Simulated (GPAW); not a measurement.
Entries from a set of simulations; values are calculated unless marked as measured.

### Settings that the conductance of a Pt chain with a Cl atom on top of one atom needs

The cell holds 16 atoms: 15 Pt and 1 Cl. Its edges and angles: a = 9.000 Å, b = 9.000 Å, c = 36.000 Å, α = 90.0°, β = 90.0°, γ = 90.0°. Regions: left lead, 7 atoms (7 Pt); channel, 2 atoms (1 Pt and 1 Cl); right lead, 7 atoms (7 Pt). Vacuum lies along a and b. The structure is stacked along c, and the current runs across the ab planes.

```yaml
method: GPAW LCAO, PAW setups; Landauer transmission from Green's functions with principal layers (ASE), zero bias (and 1 further level or step)
program: GPAW 26.7.0
settings_of_one_run: DZP basis, PBE, grid spacing 0.2 Å, smearing width 0.1 eV, energies (-3, 3, 0.075) eV, broadening 0.0001 eV, 1×1×2 SCF mesh, 10 k-points along the leads, period 12 Å, temperature 200 K, bias (0.1, 0.2, 0.5, 1, 1.5, 2) V
cost: 14 runs, 37 min in all on 1 thread of Arm Neoverse V2, shared host (the runs of this entry)
notes: The geometry was built from estimated bond lengths and not relaxed, so the numbers describe this model structure. The run had no spin polarisation, so a magnetic state, which chains and small molecules with open shells often have, wasn’t tested. Spin-orbit coupling is left out, which matters for the heavy atoms here. The currents use the zero-bias T(E) throughout, which holds only while the bias is small against the distance to the nearest feature.
conductance_at_the_base_settings: 2.87 G₀
range_over_the_periods_in_a_principal_layer_3_to_6: 2.87 to 3.26 G₀
range_over_the_k_points_along_the_junction_cell_1_to_6: 2.84 to 2.87 G₀
range_over_the_energy_step_0p0125_to_0p2_ev: 2.86 to 2.87 G₀
range_over_the_smearing_0p01_to_0p4_ev: 2.69 to 2.94 G₀
```

At the base settings the conductance, averaged at 200 K, is 2.87 G₀. In the periods in a principal layer, 4 already gives the conductance within 3 % of the finest value tried; currents at finite bias may need more.

[Logs are printed without paths, hosts, clocks, repeated set-up lines and the standing remarks that a program may print on its own settings, such as how far it seeks lower states.]

[Hosts, paths, dates, database ids (printed as entryN), source tags and the programs' standing remarks are cut or masked in the printed files.]
